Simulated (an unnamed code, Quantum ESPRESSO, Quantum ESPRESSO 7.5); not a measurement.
# Work function of Ir(100), 5 layers, one monolayer of Au on hollow sites

Aim: the work function of each face of Ir(100), 5 layers, one monolayer of Au on hollow sites, and how it moves with functional, pseudopotentials and boundary condition.

Program: Quantum ESPRESSO 7.5. Level of theory: plane-wave DFT, PBE, GBRV ultrasoft pseudopotentials (geometry and cross-check by the unnamed code with PAW datasets; geometry under PBE). Results are calculated unless marked as measured.

## Step 1: The structure

The cell holds 6 atoms: 5 Ir and 1 Au. Its edges and angles: a = 2.715 Å, b = 2.715 Å, c = 26.680 Å, α = 90.0°, β = 90.0°, γ = 90.0°. It derives from Ir. Vacuum lies along c.

## Step 2: Relaxation with the unnamed code

A relaxation in the unnamed code fixes the structure of this slab for the runs on it.

input.yaml

```yaml
crystal:
  lattice:
    - [2.7152900398, 0.0, 0.0]
    - [0.0, 2.7152900398, 0.0]
    - [0.0, 0.0, 26.68]
  atoms:
    - { symbol: Ir, position: [0.0, 0.0, 0.3110944528] }
    - { symbol: Ir, position: [0.5, 0.5, 0.3830584708] }
    - { symbol: Ir, position: [0.0, 0.0, 0.4550224888] }
    - { symbol: Ir, position: [0.5, 0.5, 0.5269865067] }
    - { symbol: Ir, position: [0.0, 0.0, 0.5989505247] }
    - { symbol: Au, position: [0.5, 0.5, 0.6737864373] }
kpoints:
  mp_grid: { grid: [10, 10, 1] }
hamiltonian:
  xc: pbe
scf:
  occupations: { method: fermi_dirac, width: 0.1 }
  convergence: { dr2_threshold: 1.0e-08 }
efield:
  axis: 3
  dipole_correction: true
  ramp_position: 0.97
  ramp_width: 0.04
relax:
  f_tol: 0.01
  constraints: [{ sites: [0, 1, 2] }]
output:
  write_potential: true
  write_density: true
  volumetric_format: npy
```

Command:

```sh
$ dft run input.yaml --threads 4 --pin off --max-ram 8192MiB --backend cpu --events-out ev --progress --plain --runs-dir out
```

Numbers of over 12 decimals in the logs are rounded to 6 here.

Log:

```text
Engine: dft, aarch64-unknown-linux-gnu
Pseudopotentials: kind: paw
Pseudopotential: Ir, paw, valence charge 17, recommended cutoff 420 eV (normal), Ir.paw
Pseudopotential: Au, paw, valence charge 19, recommended cutoff 420 eV (normal), Au.paw
Functional definition: PBE
  parameter kappa = 0.804
  parameter beta = 0.066725
  exchange = pbe_x(kappa = kappa, mu = beta*pi^2/3)
  correlation = pbe_c(beta = beta)
Crystal: 6 atoms, lattice volume = 196.706 Å³
Basis set: ecut = 420 eV, 3917 PW (Γ), exchange–correlation on 40×40×360 points (8 copies of the dense FFT grid, shifted against one another)
Bands: 63, of which v1, the nominal top of the filled ones, is band 52 counted from 1 (51 counted from 0)
Symmetry: 8 space group operations
Space group: P4mm (ITA 99), of the structure as read, at distance tolerance 5.8e-5 Å
k-points: 21 of 100
Non-local potential: Ir, projectors of the file, l = 0: 3, l = 1: 2, l = 2: 2, l = 3: 1
Non-local potential: Au, projectors of the file, l = 0: 3, l = 1: 2, l = 2: 2, l = 3: 1
PAW form: soft (Blöchl's): semilocal exchange-correlation on the pseudo side does not see the compensation charge
PAW one-centre angular grid: Ir, 590 points (default); XC on 64 Gauss nodes
PAW one-centre angular grid: Au, 590 points (default); XC on 64 Gauss nodes
Initial density: superposition of atomic densities (neutral atoms: chi_scale 0, normalization atom), corrected by the library's trained network
Initial wavefunctions: pseudopotential atomic-orbital guess
Functional: x = pbe(κ = 0.804, μ = 0.219515), c = pbe(β = 0.066725)
SCF iter   1: F=—  HF=-72823.887491 eV  |F-HF|=—  |Δ(HF+E_count)|=         —  Δρ=1.49e-2  dr2=1.13e1  ethr=1.77e-3  p=0.043 e·Å  D=3.99e-2 V/Å  ΔV_dip=-1.07 eV  dr2_dipole=3.83e0  V_vac-E_F(+/−)=4.12/5.19 eV  ⟨swp⟩=8.1  Hψ=5724  notcnv=0  defer=7
efield: sawtooth ramp at fractional position 0.9700 (set: `efield.ramp_position`, or a place that a band, a saddle search or an elastic batch's reference lends), width 0.0400; the density the first Hamiltonian is built on has a dipole p = 0.043 e·Å; the dipole correction subtracts the counter field D = 3.99e-2 V/Å, which shifts the + side's vacuum level by -1.07 eV against the − side's; the planar-averaged density in the ramp window peaks in size at 1.4e-5 e/Å³
preconditioner: auto → LDOS  [metal: Δε(μ)=0.003 eV  Ē_g=7.074 eV  σ=0.100 eV  W_gap=0.01  n_scr=48 (ndim 8)  ℏωp=19.8 eV  f_vac=0.512  D(μ)=5.86/eV (n_scr^D=22)  β→1.0]
SCF iter   2: F=—  HF=-72823.639022 eV  |F-HF|=—  |Δ(HF+E_count)|=   2.48e-1  Δρ=4.66e-3  dr2=1.66e-1  ethr=1.77e-3  p=0.015 e·Å  D=1.39e-2 V/Å  ΔV_dip=-0.37 eV  dr2_dipole=4.97e-2  V_vac-E_F(+/−)=5.09/5.46 eV  ⟨swp⟩=2.7  Hψ=1684  notcnv=0  defer=22
SCF iter   3: F=—  HF=-72823.637144 eV  |F-HF|=—  |Δ(HF+E_count)|=   1.88e-3  Δρ=2.12e-3  dr2=4.45e-2  ethr=1.59e-4  p=0.019 e·Å  D=1.74e-2 V/Å  ΔV_dip=-0.46 eV  dr2_dipole=5.02e-3  V_vac-E_F(+/−)=5.00/5.47 eV  ⟨swp⟩=2.1  Hψ=2079  notcnv=0  defer=23
SCF iter   4: F=—  HF=-72823.631474 eV  |F-HF|=—  |Δ(HF+E_count)|=   5.67e-3  Δρ=5.81e-4  dr2=2.18e-3  ethr=4.28e-5  p=0.016 e·Å  D=1.47e-2 V/Å  ΔV_dip=-0.39 eV  dr2_dipole=1.66e-6  V_vac-E_F(+/−)=5.13/5.53 eV  ⟨swp⟩=2.0  Hψ=1976  notcnv=0  defer=23
SCF iter   5: F=—  HF=-72823.631212 eV  |F-HF|=—  |Δ(HF+E_count)|=   2.62e-4  Δρ=1.68e-4  dr2=2.05e-4  ethr=2.09e-6  p=0.017 e·Å  D=1.52e-2 V/Å  ΔV_dip=-0.41 eV  dr2_dipole=6.79e-6  V_vac-E_F(+/−)=5.14/5.54 eV  ⟨swp⟩=3.0  Hψ=2180  notcnv=0  defer=23
SCF iter   6: F=—  HF=-72823.631227 eV  |F-HF|=—  |Δ(HF+E_count)|=   1.49e-5  Δρ=5.63e-5  dr2=3.21e-5  ethr=1.97e-7  p=0.017 e·Å  D=1.52e-2 V/Å  ΔV_dip=-0.41 eV  dr2_dipole=1.03e-6  V_vac-E_F(+/−)=5.14/5.55 eV  ⟨swp⟩=2.1  Hψ=1900  notcnv=0  defer=23
SCF iter   7: F=—  HF=-72823.631172 eV  |F-HF|=—  |Δ(HF+E_count)|=   5.54e-5  Δρ=2.23e-5  dr2=2.61e-6  ethr=3.09e-8  p=0.017 e·Å  D=1.53e-2 V/Å  ΔV_dip=-0.41 eV  dr2_dipole=1.92e-7  V_vac-E_F(+/−)=5.15/5.56 eV  ⟨swp⟩=2.0  Hψ=1866  notcnv=0  defer=23
SCF iter   8: F=—  HF=-72823.630919 eV  |F-HF|=—  |Δ(HF+E_count)|=   2.53e-4  Δρ=8.04e-6  dr2=4.79e-7  ethr=2.51e-9  p=0.017 e·Å  D=1.54e-2 V/Å  ΔV_dip=-0.41 eV  dr2_dipole=5.15e-8  V_vac-E_F(+/−)=5.15/5.56 eV  ⟨swp⟩=2.6  Hψ=2101  notcnv=0  defer=23
SCF iter   9: F=—  HF=-72823.630919 eV  |F-HF|=—  |Δ(HF+E_count)|=   2.74e-7  Δρ=2.94e-6  dr2=3.79e-8  ethr=4.61e-10  p=0.017 e·Å  D=1.54e-2 V/Å  ΔV_dip=-0.41 eV  dr2_dipole=2.00e-11  V_vac-E_F(+/−)=5.15/5.56 eV  ⟨swp⟩=2.2  Hψ=1930  notcnv=0  defer=23
SCF iter  10: F=-72823.630919 eV  HF=-72823.630919 eV  |F-HF|=1.11e-8  |Δ(HF+E_count)|=   3.17e-8  Δρ=8.13e-7  dr2=3.84e-9  ethr=9.62e-12  p=0.017 e·Å  D=1.54e-2 V/Å  ΔV_dip=-0.41 eV  dr2_dipole=1.22e-12  V_vac-E_F(+/−)=5.15/5.56 eV  ⟨swp⟩=11.0  Hψ=9599  notcnv=0
SCF 1 converged in 10 iterations: F = -72823.630919 eV  dr2 = 3.84e-9
  greatest PAW one-centre occupation: 1.000 electrons in one spin orbital (limit 2), on the Au atom at site 5 (counted from 0), in its partial waves of l = 0
relax step   1: F+E_penalty+E_count = -72823.63091924 eV  Δ(F+E_penalty+E_count) = +0.000e0 eV  max|allowed force component| = 1.510e0 eV/Å  Δτ_max = 0.0000 Å  (10 SCF iters, accepted)
Initial density: handed on by an earlier stage of this run
Initial wavefunctions: those handed on with the density
iter 1 solved again at ethr=1.82e-4 eV; its pass at ethr=3.10e-3 eV (dr2=1.89e-1 eV) is discarded
SCF iter   1: F=—  HF=-72823.761883 eV  |F-HF|=—  |Δ(HF+E_count)|=         —  Δρ=8.24e-3  dr2=2.03e-1  ethr=1.82e-4  p=0.017 e·Å  D=1.54e-2 V/Å  ΔV_dip=-0.41 eV  dr2_dipole=1.30e-2  V_vac-E_F(+/−)=5.15/5.56 eV  ⟨swp⟩=1.9  Hψ=5590  notcnv=0  defer=17
efield: sawtooth ramp at fractional position 0.9700 (set: `efield.ramp_position`, or a place that a band, a saddle search or an elastic batch's reference lends), width 0.0400; the density the first Hamiltonian is built on has a dipole p = 0.017 e·Å; the dipole correction subtracts the counter field D = 1.54e-2 V/Å, which shifts the + side's vacuum level by -0.41 eV against the − side's; the planar-averaged density in the ramp window peaks in size at 7.6e-6 e/Å³
preconditioner: auto → LDOS  [metal: Δε(μ)=0.032 eV  Ē_g=7.026 eV  σ=0.100 eV  W_gap=0.08  n_scr=48 (ndim 8)  ℏωp=19.8 eV  f_vac=0.505  D(μ)=5.55/eV (n_scr^D=18)  β→1.0]
SCF iter   2: F=—  HF=-72823.765531 eV  |F-HF|=—  |Δ(HF+E_count)|=   3.65e-3  Δρ=5.78e-3  dr2=1.82e-1  ethr=1.82e-4  p=0.021 e·Å  D=1.95e-2 V/Å  ΔV_dip=-0.52 eV  dr2_dipole=9.01e-4  V_vac-E_F(+/−)=5.02/5.54 eV  ⟨swp⟩=2.9  Hψ=2744  notcnv=0  defer=17
[...]
SCF iter   4: F=—  HF=-72823.759233 eV  |F-HF|=—  |Δ(HF+E_count)|=   1.28e-3  Δρ=2.24e-4  dr2=2.46e-4  ethr=5.64e-6  p=0.014 e·Å  D=1.25e-2 V/Å  ΔV_dip=-0.33 eV  dr2_dipole=3.49e-8  V_vac-E_F(+/−)=5.21/5.55 eV  ⟨swp⟩=2.6  Hψ=2020  notcnv=0  defer=23
SCF iter   5: F=—  HF=-72823.759192 eV  |F-HF|=—  |Δ(HF+E_count)|=   4.12e-5  Δρ=6.30e-5  dr2=2.23e-5  ethr=2.36e-7  p=0.014 e·Å  D=1.25e-2 V/Å  ΔV_dip=-0.33 eV  dr2_dipole=3.80e-10  V_vac-E_F(+/−)=5.21/5.54 eV  ⟨swp⟩=2.0  Hψ=2059  notcnv=0  defer=23
SCF iter   6: F=—  HF=-72823.759185 eV  |F-HF|=—  |Δ(HF+E_count)|=   7.27e-6  Δρ=1.69e-5  dr2=8.26e-7  ethr=2.14e-8  p=0.014 e·Å  D=1.25e-2 V/Å  ΔV_dip=-0.33 eV  dr2_dipole=5.30e-8  V_vac-E_F(+/−)=5.21/5.54 eV  ⟨swp⟩=2.1  Hψ=2101  notcnv=0  defer=23
SCF iter   7: F=—  HF=-72823.758919 eV  |F-HF|=—  |Δ(HF+E_count)|=   2.66e-4  Δρ=5.83e-6  dr2=1.02e-7  ethr=7.94e-10  p=0.014 e·Å  D=1.25e-2 V/Å  ΔV_dip=-0.33 eV  dr2_dipole=2.49e-9  V_vac-E_F(+/−)=5.21/5.54 eV  ⟨swp⟩=2.9  Hψ=2353  notcnv=0  defer=23
SCF iter   8: F=—  HF=-72823.758919 eV  |F-HF|=—  |Δ(HF+E_count)|=   1.57e-7  Δρ=1.51e-6  dr2=1.13e-8  ethr=9.77e-11  p=0.014 e·Å  D=1.25e-2 V/Å  ΔV_dip=-0.33 eV  dr2_dipole=4.07e-10  V_vac-E_F(+/−)=5.21/5.54 eV  ⟨swp⟩=2.3  Hψ=2106  notcnv=0  defer=23
SCF iter   9: F=-72823.758919 eV  HF=-72823.758919 eV  |F-HF|=3.51e-9  |Δ(HF+E_count)|=   1.22e-8  Δρ=5.71e-7  dr2=8.13e-10  ethr=9.62e-12  p=0.014 e·Å  D=1.25e-2 V/Å  ΔV_dip=-0.33 eV  dr2_dipole=3.46e-11  V_vac-E_F(+/−)=5.21/5.54 eV  ⟨swp⟩=10.2  Hψ=9333  notcnv=0
SCF 3 converged in 9 iterations: F = -72823.758919 eV  dr2 = 8.13e-10
relax step   3: F+E_penalty+E_count = -72823.75891879 eV  Δ(F+E_penalty+E_count) = -2.933e-2 eV  max|allowed force component| = 1.811e-1 eV/Å  Δτ_max = 0.1022 Å  (9 SCF iters, accepted)
[...]
relax step   4: F+E_penalty+E_count = -72823.76238316 eV  Δ(F+E_penalty+E_count) = -3.464e-3 eV  max|allowed force component| = 1.992e-2 eV/Å  Δτ_max = 0.0325 Å  (8 SCF iters, accepted)
SCF iter   1: F=—  HF=-72823.762719 eV  |F-HF|=—  |Δ(HF+E_count)|=         —  Δρ=2.13e-4  dr2=1.78e-4  ethr=1.69e-6  p=0.014 e·Å  D=1.25e-2 V/Å  ΔV_dip=-0.33 eV  dr2_dipole=3.56e-5  V_vac-E_F(+/−)=5.21/5.55 eV  ⟨swp⟩=2.9  Hψ=2706  notcnv=0  defer=25
efield: sawtooth ramp at fractional position 0.9700 (set: `efield.ramp_position`, or a place that a band, a saddle search or an elastic batch's reference lends), width 0.0400; the density the first Hamiltonian is built on has a dipole p = 0.014 e·Å; the dipole correction subtracts the counter field D = 1.25e-2 V/Å, which shifts the + side's vacuum level by -0.33 eV against the − side's; the planar-averaged density in the ramp window peaks in size at 4.0e-6 e/Å³
preconditioner: auto → LDOS  [metal: Δε(μ)=0.036 eV  Ē_g=6.965 eV  σ=0.100 eV  W_gap=0.09  n_scr=48 (ndim 8)  ℏωp=19.8 eV  f_vac=0.504  D(μ)=5.89/eV (n_scr^D=30)  β→1.0]
SCF iter   2: F=—  HF=-72823.762719 eV  |F-HF|=—  |Δ(HF+E_count)|=   1.74e-7  Δρ=1.48e-4  dr2=1.36e-4  ethr=1.71e-7  p=0.014 e·Å  D=1.27e-2 V/Å  ΔV_dip=-0.34 eV  dr2_dipole=9.30e-6  V_vac-E_F(+/−)=5.21/5.55 eV  ⟨swp⟩=2.9  Hψ=2702  notcnv=0  defer=25
SCF iter   3: F=—  HF=-72823.762703 eV  |F-HF|=—  |Δ(HF+E_count)|=   1.65e-5  Δρ=4.06e-5  dr2=7.59e-6  ethr=1.31e-7  p=0.014 e·Å  D=1.25e-2 V/Å  ΔV_dip=-0.33 eV  dr2_dipole=3.89e-7  V_vac-E_F(+/−)=5.21/5.55 eV  ⟨swp⟩=2.4  Hψ=2256  notcnv=0  defer=25
SCF iter   4: F=—  HF=-72823.762433 eV  |F-HF|=—  |Δ(HF+E_count)|=   2.70e-4  Δρ=6.81e-6  dr2=2.42e-7  ethr=7.30e-9  p=0.014 e·Å  D=1.25e-2 V/Å  ΔV_dip=-0.33 eV  dr2_dipole=1.06e-8  V_vac-E_F(+/−)=5.21/5.55 eV  ⟨swp⟩=3.0  Hψ=2306  notcnv=0  defer=25
SCF iter   5: F=—  HF=-72823.762433 eV  |F-HF|=—  |Δ(HF+E_count)|=   3.58e-9  Δρ=2.09e-6  dr2=5.49e-8  ethr=2.33e-10  p=0.014 e·Å  D=1.25e-2 V/Å  ΔV_dip=-0.33 eV  dr2_dipole=4.17e-10  V_vac-E_F(+/−)=5.21/5.55 eV  ⟨swp⟩=2.1  Hψ=2301  notcnv=0  defer=25
SCF iter   6: F=-72823.762433 eV  HF=-72823.762433 eV  |F-HF|=4.69e-9  |Δ(HF+E_count)|=   1.37e-8  Δρ=8.18e-7  dr2=4.69e-9  ethr=9.62e-12  p=0.014 e·Å  D=1.25e-2 V/Å  ΔV_dip=-0.33 eV  dr2_dipole=5.64e-11  V_vac-E_F(+/−)=5.21/5.55 eV  ⟨swp⟩=9.1  Hψ=10035  notcnv=0
SCF 5 converged in 6 iterations: F = -72823.762433 eV  dr2 = 4.69e-9
relax step   5: F+E_penalty+E_count = -72823.76243300 eV  Δ(F+E_penalty+E_count) = -4.984e-5 eV  max|allowed force component| = 1.760e-3 eV/Å  Δτ_max = 0.0053 Å  (6 SCF iters, accepted)
NSCF: frozen V_eff on 21 k-points
the band table was solved once a step of the walk had ended and its energy, with any forces and stress, was formed, with the checks that follow a solve (6764 applications of the Hamiltonian). They found nothing against the state; the energy, forces and stress were not computed again (output.eigenvalues in the input reference)
WARN: The output density's exchange-correlation potential varies sharply where the density is thin. Do not read a vacuum level from v_tot or v_xc, or from such a field of the output density. On a cell that repeats whose density bears no net charge and no dipole along the vacuum's axis use v_es (v_loc + v_h of the components); under efield.dipole_correction with no amplitude use v_es + v_field, which holds any externa [...]
SCF converged after 6 iterations
Free energy (F): -72823.762433 eV
Harris-Foulkes:  -72823.762433 eV  (|F-HF|=4.69e-9)
Internal energy: -72823.567153 eV  (E = F + TS)
E sigma→0 (E₀):  -72823.664793 eV
Entropy (-TS):   -0.195280 eV (-32.547 meV/atom)
Fermi energy:    8.031262 eV
Dipole field:    D = 0.012473 V/Å  (p = 0.013559 e·Å, saw-weighted, corrected)
Work function:   Φ+ = 5.2144 eV   Φ− = 5.5472 eV
Levels:          The Fermi level and band energies are counted from a zero that moves with the ramp; work functions are not
--- Per-component energies (eV) ---
  E_band       = -2335.289514
  E_kinetic    = 3716.384794
  E_local      = -190348.199029  (includes V_loc(G=0)·N_el)
  E_nonlocal   = 438.345102
  E_hartree    = 93575.627007
  E_xc         = -1564.949137
  E_vxc        = -1771.657615  (∫ρ·V_xc dr)
  E_paw        = -55823.831669  (= ΣΔE_a)
  E_vpaw       = -1521.199115  (= ΣTr[D̂ρ^β])
  E_aug_tail   = 0.001688  (compensation charges beyond the density's cutoff)
  E_efield     = 0.000085  (sawtooth field / dipole correction)
  E_vefield    = -0.235233  (∫n·V_field dr)
  E_ewald      = 77183.054006
  E_smearing   = -0.195280  (= −TS)
  E_closure    = -0.000000  (closes the sum)
  Σ components = -72823.762433   (vs F -72823.762433, Δ=0.00e0)
--- Forces (eV/Å), atoms counted from 1 ---
  atom   1  Ir     0.00000000    -0.00000000     0.63350181
  atom   2  Ir    -0.00000000    -0.00000000    -0.98829007
  atom   3  Ir     0.00000000     0.00000000     0.35371561
  atom   4  Ir     0.00000000    -0.00000000     0.00176036
  atom   5  Ir     0.00000000     0.00000000     0.00020526
  atom   6  Au    -0.00000000     0.00000000    -0.00090275
  max |Σ_I F_I| component: 9.79e-6 eV/Å
--- Band table (eV; the first three rows and the last of 21) ---
  k-point 0: bands = [... 48 lower, 6.8556, 6.8556, 7.0769, 7.4645, 8.2122, 8.2603, 8.2603, 8.4399, ... 7 higher]
  k-point 1: bands = [... 48 lower, 6.6795, 6.9206, 7.3003, 7.5140, 7.5608, 7.6833, 8.2784, 8.4868, ... 7 higher]
  k-point 2: bands = [... 48 lower, 6.4402, 6.9004, 6.9638, 7.1357, 7.4443, 7.8504, 8.1403, 8.4363, ... 7 higher]
  k-point 20: bands = [... 48 lower, 8.6513, 9.4513, 9.5497, 9.6025, 9.9635, 10.3068, 10.8791, 10.8791, ... 7 higher]
--- Relaxed structure (5 steps of the walk, 5 accepted, 0 SCFs on fresh bases) ---
  F+E_penalty+E_count = -72823.76243300 eV   max|allowed force component| = 1.760e-3 eV/Å
  atoms:
    - { symbol: Ir, position: [0.0, 0.0, 0.3110944528] }
    - { symbol: Ir, position: [0.500000, 0.500000, 0.3830584708] }
    - { symbol: Ir, position: [0.0, 0.0, 0.455022] }
    - { symbol: Ir, position: [0.500000, 0.500000, 0.529330] }
    - { symbol: Ir, position: [5.737074594455686e-19, 0, 0.599251] }
    - { symbol: Au, position: [0.500000, 0.500000, 0.681343] }
```

Elapsed: 34 s, on 4 threads of Arm Neoverse V1, shared host; peak memory 0.65 GiB.

The steps of the relaxation:

| step | energy less that of the first step (eV) | largest force component (eV/Å) |
| --- | --- | --- |
| 1 | 0.0000 | 1.5104 |
| 2 | -0.0987 | 1.0204 |
| 3 | -0.1280 | 0.1811 |
| 4 | -0.1315 | 0.0199 |
| 5 | -0.1315 | 0.0018 |

The atoms that moved most (Å):

| atom | dx | dy | dz | length |
| --- | --- | --- | --- | --- |
| Au6 | 0.000 | 0.000 | 0.202 | 0.202 |
| Ir4 | 0.000 | 0.000 | 0.063 | 0.063 |
| Ir5 | 0.000 | 0.000 | 0.008 | 0.008 |

Final coordinates:

```xyz
6
Lattice="2.7153 0.0000 0.0000 0.0000 2.7153 0.0000 0.0000 0.0000 26.6800" Properties=species:S:1:pos:R:3
Ir    0.0000    0.0000    8.3000
Ir    1.3576    1.3576   10.2200
Ir    0.0000    0.0000   12.1400
Ir    1.3576    1.3576   14.1225
Ir    0.0000    0.0000   15.9880
Au    1.3576    1.3576   18.1782
```

The relaxation lowers the energy by 22 meV an atom. Held were the atoms numbered 1, 2 and 3; the forces quoted are those on the free ones.

Numbers from this step:

```
free energy                     : -72823.7624 eV
energy at zero smearing         : -72823.6648 eV
smearing term TS                : 0.1953 eV
Fermi energy                    : 8.031 eV
symmetry operations             : 8
work function of the upper face : 5.214 eV
work function of the lower face : 5.547 eV
dipole along the normal         : 0.01356 e·Å
```

(Continued in part 2 of 9.)

[Logs are printed without paths, hosts, clocks, repeated set-up lines and the standing remarks that a program may print on its own settings, such as how far it seeks lower states.]

[Hosts, paths, dates, database ids (printed as entryN), source tags and the programs' standing remarks are cut or masked in the printed files.]

[Maps of the electrostatic potential energy from the unnamed code leave out the sawtooth potential of an applied field or a dipole correction, so their vacuum need not be flat; planar profiles and work functions include it.]
